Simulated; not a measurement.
# Decaying states in the gap of LiMg3TlO4, part 2 of 3

Aim: relax a made-up compound, LiMg3TlO4, and see how good a tunnel barrier it would be. It is built by putting Tl for K, Mg for Zn in the KLiZn3O4 structure of space group Cm, with the volume rescaled by atomic radii. The parent structure comes from the Materials Project.

PBEsol DFT, plane waves, PAW files (the session's first sound run).

So far. Step 2 (Relaxing the new crystal): The largest force component on a free atom ends at 0.010 eV/Å.

The structure was built from a prototype and need not be the compound's stable phase.

### Step 3. Band edges

The energy window and the wavevectors of the next steps follow from the band edges, so these are searched first, off the mesh as well.

input.yaml

```yaml
crystal:
  lattice:
    - [5.6596920732, -1.7334339859, 0.0719918488]
    - [5.6596920732, 1.7334339859, 0.0719918488]
    - [-5.5220678231, 0.0, 5.6992837397]
  atoms:
    - { symbol: Tl, position: [0.015667053, 0.015667053, 0.0226534093] }
    - { symbol: Li, position: [0.8172507843, 0.8172507843, 0.1894577291] }
    - { symbol: Mg, position: [0.2021904557, 0.2021904557, 0.8423832406] }
    - { symbol: Mg, position: [0.3614219762, 0.3614219762, 0.5358602966] }
    - { symbol: Mg, position: [0.6253698699, 0.6253698699, 0.4585030669] }
    - { symbol: O, position: [0.7601780411, 0.7601780411, 0.3687135674] }
    - { symbol: O, position: [0.2269618425, 0.2269618425, 0.6203261919] }
    - { symbol: O, position: [0.5974641586, 0.5974641586, 0.7818122269] }
    - { symbol: O, position: [0.3934958188, 0.3934958188, 0.1802912712] }
kpoints:
  mp_grid: { grid: [8, 8, 4] }
  band_path: { path: [VBM, CBM], npoints: 30 }
scf:
  occupations: { method: fixed }
hamiltonian:
  xc: pbesol
output:
  eigenvalues: true
  write_potential: true
  write_density: true
  volumetric_format: npy
```

On the command line:

```bash
$ dft run input.yaml --threads 2 --pin off --max-ram 4096MiB --backend cpu --events-out ev --progress --plain --runs-dir out
```

Numbers of over 12 decimals in the logs are rounded to 6 here.

What it wrote:

```text
[...]
Crystal: 9 atoms, lattice volume = 113.206 Å³
Basis set: ecut = 420 eV, 2191 PW (Γ), FFT grids on a1−a2, a2, a1+a3
Bands: 44, of which v1, the nominal top of the filled ones, is band 35 counted from 1 (34 counted from 0)
Symmetry: 2 space group operations
[...]
k-points: 78 of 256 (time reversal used)
[...]
SCF iter   1: F=—  HF=-19486.891871 eV  |F-HF|=—  |Δ(HF+E_count)|=         —  Δρ=1.36e-2  dr2=1.96e-1  ethr=1.77e-3  ⟨swp⟩=5.0  Hψ=12094  notcnv=0  defer=542
[...]
SCF iter   8: F=-19486.842189 eV  HF=-19486.842189 eV  |F-HF|=8.93e-9  |Δ(HF+E_count)|=   2.10e-7  Δρ=4.77e-6  dr2=2.60e-8  ethr=1.43e-10  ⟨swp⟩=9.8  Hψ=15326  notcnv=0
SCF 1 converged in 8 iterations: F = -19486.842189 eV  dr2 = 2.60e-8
[...]
NSCF: frozen V_eff on 68 k-points
[...]
SCF converged after 8 iterations
Free energy (F): -19486.842189 eV
[...]
Internal energy: -19486.842189 eV  (E = F + TS)
E sigma→0 (E₀):  -19486.842189 eV
Fermi energy:    6.285428 eV
[...]
--- Band table (eV; the first three rows and the last of 78) ---
  k-point 0: bands = [... 31 lower, 5.3401, 5.4040, 5.4901, 5.6132, 10.3072, 10.6794, 11.4589, 14.8647, ... 5 higher]
  k-point 1: bands = [... 31 lower, 5.1440, 5.4115, 5.5444, 6.0245, 9.6236, 10.4862, 12.2444, 14.4542, ... 5 higher]
  k-point 2: bands = [... 31 lower, 5.1765, 5.3949, 5.4139, 6.2854, 9.0006, 10.4762, 13.0253, 13.6248, ... 5 higher]
  k-point 77: bands = [... 31 lower, 5.1579, 5.4172, 5.4469, 6.2817, 9.1587, 10.8991, 12.8176, 13.5538, ... 5 higher]
```

It took 67 s on 2 threads of Arm Neoverse V2, shared host; peak memory 0.52 GiB; 2.2 min of CPU time.

The column dr2 measures how far the density is from self-consistency, as an energy; F and HF (Harris–Foulkes) agree once it is small.

This step gave:

```yaml
fermi_energy: 6.285 eV
gap_on_the_k_mesh: 2.715 eV
gap_on_path: 2.715 eV, by band count; negative where bands overlap
direct_gap_on_path: 2.715 eV
edge_places_on_path: 0, 1.163 1/A along the path
```

The electronic bands at the labelled points (eV, zero at the Fermi level (highest filled level under fixed occupations); v1 is the highest filled band, c1 the lowest empty one):

| point | v4 | v3 | v2 | v1 | c1 | c2 | c3 | c4 |
| --- | --- | --- | --- | --- | --- | --- | --- | --- |
| VBM | -1.11 | -0.87 | -0.82 | 0.00 | 2.80 | 4.13 | 6.67 | 7.39 |
| halfway | -0.91 | -0.88 | -0.79 | -0.66 | 4.01 | 4.33 | 5.24 | 8.51 |
| CBM | -1.11 | -0.89 | -0.87 | 0.00 | 2.72 | 4.19 | 6.74 | 7.34 |

The searched edges give 2.71 eV, as on the mesh.

### Step 4. Decaying states in the gap, plane (001), k-mesh 8×8×8

This step: PBEsol DFT, plane waves, PAW files; complex bands by layer matching along the plane's normal.

The same crystal is laid in a cell whose first two vectors span the (001) plane (indices of the standard conventional cell, whose axes can be ordered otherwise than in the bulk input). At fixed energy and wavevector in the plane the solver finds all kz, real and complex. A few wavevectors are listed, (0, 0), (0, -0.0781) and (0.5, 0) in units of the plane's reciprocal vectors; the slowest state needn't be among them.

input.yaml

```yaml
crystal:
  lattice:
    - [3.466867972, 0.0, 0.0]
    - [1.733433986, 5.660149926, 0.0]
    - [1.733433986, 0.211018382, 5.769058294]
  atoms:
    - { symbol: Tl, position: [0.984332947, 0.0086806967, 0.0226534093] }
    - { symbol: Li, position: [0.1827492157, 0.4450438395, 0.1894577291] }
    - { symbol: Mg, position: [0.7978095443, 0.5619976708, 0.8423832406] }
    - { symbol: Mg, position: [0.6385780238, 0.1869836558, 0.5358602966] }
    - { symbol: Mg, position: [0.3746301301, 0.7922366729, 0.4585030669] }
    - { symbol: O, position: [0.2398219589, 0.1516425148, 0.3687135674] }
    - { symbol: O, position: [0.7730381575, 0.8335974931, 0.6203261919] }
    - { symbol: O, position: [0.4025358414, 0.4131160903, 0.7818122269] }
    - { symbol: O, position: [0.6065041812, 0.6067003664, 0.1802912712] }
kpoints:
  mp_grid: { grid: [8, 8, 8] }
scf:
  occupations: { method: fixed }
hamiltonian:
  xc: pbesol
output:
  eigenvalues: true
  transmission:
    leads: [[0, 0]]
    kpoints: [[0.0, 0.0], [0.0, -0.0781], [0.5, 0.0]]
    e_range: [-1.0, 3.71]
    de: 0.12
```

What it wrote:

```text
[...]
Crystal: 9 atoms, lattice volume = 113.206 Å³
Basis set: ecut = 420 eV, 2191 PW (Γ)
Bands: 44, of which v1, the nominal top of the filled ones, is band 35 counted from 1 (34 counted from 0)
Symmetry: 2 space group operations
[...]
k-points: 150 of 512 (time reversal used)
[...]
SCF iter   1: F=—  HF=-19486.891858 eV  |F-HF|=—  |Δ(HF+E_count)|=         —  Δρ=1.36e-2  dr2=1.96e-1  ethr=1.77e-3  ⟨swp⟩=5.0  Hψ=23174  notcnv=0  defer=1041
[...]
SCF iter   8: F=-19486.842167 eV  HF=-19486.842167 eV  |F-HF|=8.94e-9  |Δ(HF+E_count)|=   2.11e-7  Δρ=4.77e-6  dr2=2.60e-8  ethr=1.43e-10  ⟨swp⟩=9.8  Hψ=29409  notcnv=0
SCF 1 converged in 8 iterations: F = -19486.842167 eV  dr2 = 2.60e-8
[...]
transmission: 8 of 24 steps passed
transmission: 16 of 24 steps passed
transmission: 24 of 24 steps passed
SCF converged after 8 iterations
Free energy (F): -19486.842167 eV
[...]
Internal energy: -19486.842167 eV  (E = F + TS)
E sigma→0 (E₀):  -19486.842167 eV
Fermi energy:    6.285422 eV
[...]
--- Band table (eV; the first three rows and the last of 150) ---
  k-point 0: bands = [... 31 lower, 5.3401, 5.4040, 5.4901, 5.6132, 10.3072, 10.6794, 11.4589, 14.8647, ... 5 higher]
  k-point 1: bands = [... 31 lower, 5.2875, 5.4065, 5.5357, 5.7717, 10.1179, 10.5367, 11.7585, 14.7800, ... 5 higher]
  k-point 2: bands = [... 31 lower, 5.1439, 5.4115, 5.5444, 6.0245, 9.6236, 10.4862, 12.2444, 14.4542, ... 5 higher]
  k-point 149: bands = [... 31 lower, 5.1146, 5.4090, 5.5249, 5.8179, 9.5116, 10.8858, 11.1984, 13.1832, ... 5 higher]
--- Transmission ---
  basis      : 167 plane waves across, 8 finite elements along
  points     : 3, as listed
  energies   : 40 from -1.000000 to 3.680000 eV about the Fermi level, 0.120000 eV apart; the leads are filled to 1.357607 eV, and channels, transmission and decay are at 1.400000 eV
  crystal 0  : Tl1O4Li1Mg3, at the sites [0, 0], period 5.7691 Å: whole cells are its period
    offset         : up to 0.0000 Å between an atom of the period and one for which it stands
    channels       : 0.000000e0 a spin
    conductance    : none, the energies end too early or step too widely for 300 K: set another output.transmission.e_range or a lower de, or, where they end at an eighth of basis.ecutwfc, a higher one
    slowest decay  : 0.2960 /Å at (0.0000, 0.0000)
```

Elapsed: 48 s, on 2 threads; peak memory 0.71 GiB.

Numbers from this step:

- level to which the leads are filled: 1.358 eV from the Fermi level
- decay constant at the filling level, zone centre: 0.2960 Å⁻¹
- decay constant at the filling level, slowest listed point: 0.296 Å⁻¹

K parallel (0, 0); values up to 1.5 1/Å, a degenerate pair printed once or twice; energies at which all values exceed this have no row. Im kz of the slowest decaying states against energy, zero at the highest filled level on the SCF mesh:

| energy (eV) | decay 1 (Å⁻¹) | decay 2 (Å⁻¹) | decay 3 (Å⁻¹) | decay 4 (Å⁻¹) |
| --- | --- | --- | --- | --- |
| -1.00 | 0.0629 | 0.101 | 0.253 | 0.473 |
| -0.76 | 0.0887 | 0.466 | 0.923 | 1.41 |
| -0.52 | 0.309 | 0.628 | 0.877 | 1.43 |
| -0.28 | 0.434 | 0.720 | 0.834 | 1.44 |
| -0.04 | 0.520 | 0.786 | 0.800 | 1.42 |
| 0.20 | 0.211 | 0.491 | 0.628 | 0.801 |
| 0.44 | 0.282 | 0.483 | 0.677 | 0.816 |
| 0.68 | 0.309 | 0.512 | 0.687 | 0.833 |
| 0.92 | 0.314 | 0.557 | 0.678 | 0.847 |
| 1.16 | 0.308 | 0.633 | 0.859 | 0.976 |
| 1.40 | 0.296 | 0.645 | 0.870 | 1.00 |
| 1.52 | 0.288 | 0.650 | 0.875 | 1.01 |
| 1.76 | 0.267 | 0.656 | 0.885 | 1.03 |
| 2.00 | 0.239 | 0.660 | 0.870 | 0.917 |
| 2.24 | 0.202 | 0.660 | 0.818 | 0.985 |
| 2.48 | 0.147 | 0.658 | 0.789 | 1.03 |
| 2.72 | 0.652 | 0.763 | 1.07 | 1.11 |
| 2.96 | 0.643 | 0.736 | 1.11 | 1.11 |
| 3.20 | 0.631 | 0.707 | 1.07 | 1.15 |
| 3.44 | 0.614 | 0.674 | 1.05 | 1.17 |
| 3.68 | 0.590 | 0.632 | 1.02 | 1.20 |

K parallel (0, 0). Re kz of states that move upwards against energy, zero at the highest filled level on the SCF mesh:

| energy (eV) | channel 1 (Å⁻¹) | channel 2 (Å⁻¹) |
| --- | --- | --- |
| -1.00 | -0.138 | - |
| -0.88 | -0.502 | 0.127 |
| -0.76 | -0.326 | 0.109 |
| -0.64 | 0.0567 | - |
| -0.52 | 0.133 | - |
| -0.40 | 0.196 | - |
| -0.28 | 0.262 | - |
| -0.16 | 0.337 | - |
| -0.04 | 0.445 | - |
| 0.08 | - | - |
| 0.32 | - | - |
| 0.44 | - | - |
| 0.56 | - | - |
| 0.68 | - | - |
| 0.80 | - | - |
| 0.92 | - | - |
| 1.04 | - | - |
| 1.16 | - | - |
| 1.28 | - | - |
| 1.40 | - | - |
| 1.52 | - | - |
| 1.64 | - | - |
| 1.76 | - | - |
| 1.88 | - | - |
| 2.00 | - | - |
| 2.12 | - | - |
| 2.24 | - | - |
| 2.36 | - | - |
| 2.60 | - | - |
| 2.72 | -0.522 | - |
| 2.84 | -0.432 | - |
| 2.96 | -0.384 | - |
| 3.08 | -0.345 | - |
| 3.20 | -0.310 | - |
| 3.32 | -0.277 | - |
| 3.44 | -0.245 | - |
| 3.56 | -0.214 | - |
| 3.68 | -0.182 | - |

K parallel (0, -0.0781); values up to 1.5 1/Å, a degenerate pair printed once or twice; energies at which all values exceed this have no row. The Im kz of the slowest decaying states by energy, zero at the highest filled level on the SCF mesh:

| energy (eV) | decay 1 (Å⁻¹) | decay 2 (Å⁻¹) | decay 3 (Å⁻¹) | decay 4 (Å⁻¹) |
| --- | --- | --- | --- | --- |
| -1.00 | 0.109 | 0.117 | 0.257 | 0.482 |
| -0.76 | 0.116 | 0.459 | 0.476 | 0.851 |
| -0.64 | 0.0102 | 0.215 | 0.232 | 0.561 |
| -0.40 | 0.352 | 0.401 | 0.666 | 0.698 |
| -0.28 | 0.392 | 0.473 | 0.704 | 0.743 |
| -0.04 | 0.450 | 0.566 | 0.766 | 0.767 |
| 0.08 | 0.132 | 0.470 | 0.598 | 0.780 |
| 0.32 | 0.236 | 0.496 | 0.653 | 0.805 |
| 0.44 | 0.263 | 0.508 | 0.671 | 0.815 |
| 0.68 | 0.294 | 0.534 | 0.689 | 0.823 |
| 0.92 | 0.306 | 0.561 | 0.697 | 0.835 |
| 1.04 | 0.307 | 0.574 | 0.699 | 0.842 |
| 1.28 | 0.303 | 0.595 | 0.704 | 0.851 |
| 1.40 | 0.297 | 0.604 | 0.706 | 0.851 |
| 1.64 | 0.282 | 0.616 | 0.711 | 0.844 |
| 1.76 | 0.272 | 0.621 | 0.713 | 0.835 |
| 2.00 | 0.246 | 0.626 | 0.717 | 0.803 |
| 2.24 | 0.211 | 0.628 | 0.719 | 0.772 |
| 2.36 | 0.188 | 0.628 | 0.719 | 0.757 |
| 2.60 | 0.123 | 0.626 | 0.719 | 0.728 |
| 2.72 | 0.0604 | 0.623 | 0.713 | 0.718 |
| 2.96 | 0.617 | 0.679 | 0.714 | 1.06 |
| 3.08 | 0.612 | 0.660 | 0.712 | 1.07 |
| 3.32 | 0.602 | 0.611 | 0.709 | 1.05 |
| 3.44 | 0.579 | 0.596 | 0.710 | 1.04 |
| 3.68 | 0.487 | 0.581 | 0.719 | 1.02 |

K parallel (0.5, 0); values up to 1.5 1/Å, a degenerate pair printed once or twice; energies at which all values exceed this have no row. Table of Im kz of the slowest decaying states by energy, zero at the highest filled level on the SCF mesh:

| energy (eV) | decay 1 (Å⁻¹) | decay 2 (Å⁻¹) | decay 3 (Å⁻¹) | decay 4 (Å⁻¹) |
| --- | --- | --- | --- | --- |
| -1.00 | 0.231 | 0.340 | 0.352 | 0.994 |
| -0.76 | 0.165 | 0.390 | 0.457 | 0.912 |
| -0.64 | 0.140 | 0.204 | 0.409 | 0.502 |
| -0.40 | 0.279 | 0.287 | 0.368 | 0.484 |
| -0.28 | 0.332 | 0.389 | 0.510 | 0.595 |
| -0.04 | 0.402 | 0.453 | 0.514 | 0.709 |
| 0.08 | 0.428 | 0.475 | 0.523 | 0.733 |
| 0.32 | 0.467 | 0.512 | 0.543 | 0.754 |
| 0.44 | 0.482 | 0.527 | 0.553 | 0.755 |
| 0.68 | 0.504 | 0.556 | 0.570 | 0.743 |
| 0.92 | 0.518 | 0.584 | 0.587 | 0.707 |
| 1.04 | 0.522 | 0.554 | 0.591 | 0.667 |
| 1.28 | 0.524 | 0.535 | 0.603 | 0.681 |
| 1.40 | 0.522 | 0.527 | 0.608 | 0.685 |
| 1.64 | 0.512 | 0.514 | 0.617 | 0.690 |
| 1.76 | 0.503 | 0.507 | 0.621 | 0.692 |
| 2.00 | 0.482 | 0.488 | 0.628 | 0.694 |
| 2.24 | 0.456 | 0.462 | 0.633 | 0.695 |
| 2.36 | 0.441 | 0.445 | 0.634 | 0.696 |
| 2.60 | 0.401 | 0.404 | 0.636 | 0.697 |
| 2.72 | 0.376 | 0.378 | 0.636 | 0.697 |
| 2.96 | 0.301 | 0.301 | 0.634 | 0.698 |
| 3.08 | 0.229 | 0.231 | 0.632 | 0.698 |
| 3.32 | 0.218 | 0.626 | 0.698 | 0.945 |
| 3.44 | 0.266 | 0.623 | 0.698 | 0.943 |
| 3.68 | 0.299 | 0.614 | 0.697 | 0.938 |

At the listed wavevectors the last open channel is at -0.04 eV and the next at +2.72 eV on the grid. At +1.40 eV, the grid energy nearest the filling level (the middle of the gap on the SCF mesh), the slowest state at the listed wavevectors decays with κ = 0.296 Å⁻¹, its amplitude falling by e over 3.4 Å. Through 1 nm of this crystal that state's transmission falls by exp(−2 × 0.296 Å⁻¹ × 10 Å) = 0.0027.

### Step 5. Decay over the two-dimensional zone

The listed points could miss the slowest state, so one energy near mid-gap is solved on a mesh of 12×6.

Changes to input.yaml since step 4:

```diff
@@ -23,6 +23,2 @@
   eigenvalues: true
-  transmission:
-    leads: [[0, 0]]
-    kpoints: [[0.0, 0.0], [0.0, -0.0781], [0.5, 0.0]]
-    e_range: [-1.0, 3.71]
-    de: 0.12
+  transmission: { leads: [[0, 0]], kmesh: [12, 6], e_range: [1.36, 1.37], de: 0.05 }
```

What it wrote:

```text
[...]
Crystal: 9 atoms, lattice volume = 113.206 Å³
Basis set: ecut = 420 eV, 2191 PW (Γ)
Bands: 44, of which v1, the nominal top of the filled ones, is band 35 counted from 1 (34 counted from 0)
Symmetry: 2 space group operations
[...]
k-points: 150 of 512 (time reversal used)
[...]
SCF iter   1: F=—  HF=-19486.891858 eV  |F-HF|=—  |Δ(HF+E_count)|=         —  Δρ=1.36e-2  dr2=1.96e-1  ethr=1.77e-3  ⟨swp⟩=5.0  Hψ=23174  notcnv=0  defer=1041
[...]
SCF iter   8: F=-19486.842167 eV  HF=-19486.842167 eV  |F-HF|=8.94e-9  |Δ(HF+E_count)|=   2.11e-7  Δρ=4.77e-6  dr2=2.60e-8  ethr=1.43e-10  ⟨swp⟩=9.8  Hψ=29409  notcnv=0
SCF 1 converged in 8 iterations: F = -19486.842167 eV  dr2 = 2.60e-8
[...]
transmission: 32 of 304 steps passed
transmission: 64 of 304 steps passed
[...]
transmission: 304 of 304 steps passed
SCF converged after 8 iterations
Free energy (F): -19486.842167 eV
[...]
Internal energy: -19486.842167 eV  (E = F + TS)
E sigma→0 (E₀):  -19486.842167 eV
Fermi energy:    6.285422 eV
[...]
--- Band table (eV; the first three rows and the last of 150) ---
  k-point 0: bands = [... 31 lower, 5.3401, 5.4040, 5.4901, 5.6132, 10.3072, 10.6794, 11.4589, 14.8647, ... 5 higher]
  k-point 1: bands = [... 31 lower, 5.2875, 5.4065, 5.5357, 5.7717, 10.1179, 10.5367, 11.7585, 14.7800, ... 5 higher]
  k-point 2: bands = [... 31 lower, 5.1439, 5.4115, 5.5444, 6.0245, 9.6236, 10.4862, 12.2444, 14.4542, ... 5 higher]
  k-point 149: bands = [... 31 lower, 5.1146, 5.4090, 5.5249, 5.8179, 9.5116, 10.8858, 11.1984, 13.1832, ... 5 higher]
--- Transmission ---
  basis      : 167 plane waves across, 8 finite elements along
  points     : 38, standing for a mesh of 12 x 6
  energies   : 1 from 1.360000 to 1.360000 eV about the Fermi level; the leads are filled to 1.357607 eV, and channels, transmission and decay are at 1.360000 eV
[...]
channels       : 0.000000e0 a spin
    conductance    : none, crystal 0 has no channel at the energies, or these end too early or step too widely for 300 K: set another output.transmission.e_range or a lower de, or, where they end at an eighth of basis.ecutwfc, a higher one
    slowest decay  : 0.2984 /Å at (0.0000, 0.0000)
```

Wall time 57 s (2 threads); peak memory 0.71 GiB; 1.9 min of CPU time.

This step gave:

| Item | Value |
| --- | --- |
| least decay constant on the mesh | 0.2984 Å⁻¹ |

Slowest decay constant (1/Å; 0 where a channel is open) over k1 and k2. At 1.3600 eV from the Fermi level.

Values, 6 rows by 12 columns:
```
0.494 0.532 0.531 0.508 0.440 0.368 0.340 0.356 0.399 0.480 0.496 0.477
0.494 0.511 0.510 0.491 0.399 0.341 0.308 0.328 0.372 0.454 0.523 0.473
0.523 0.484 0.496 0.463 0.372 0.320 0.298 0.320 0.372 0.463 0.496 0.484
0.494 0.473 0.523 0.454 0.372 0.328 0.308 0.341 0.399 0.491 0.510 0.511
0.494 0.477 0.496 0.480 0.399 0.356 0.340 0.368 0.440 0.508 0.531 0.532
0.523 0.501 0.510 0.503 0.440 0.374 0.354 0.374 0.440 0.503 0.510 0.501
```
Columns: k1 (b1) from -0.5 to 0.417; rows upwards: k2 (b2) from -0.5 to 0.333.

The least value on the mesh is 0.298 Å⁻¹ at +1.36 eV. At that energy the listed points give about 0.298 Å⁻¹ by interpolation, so the mesh holds no clearly slower state.

[end of part 2 of 3]

[Logs are printed without paths, hosts, clocks, repeated set-up lines and the standing remarks that a program may print on its own settings, such as how far it seeks lower states.]

[Hosts, paths, dates, database ids (printed as entryN), source tags and the programs' standing remarks are cut or masked in the printed files.]
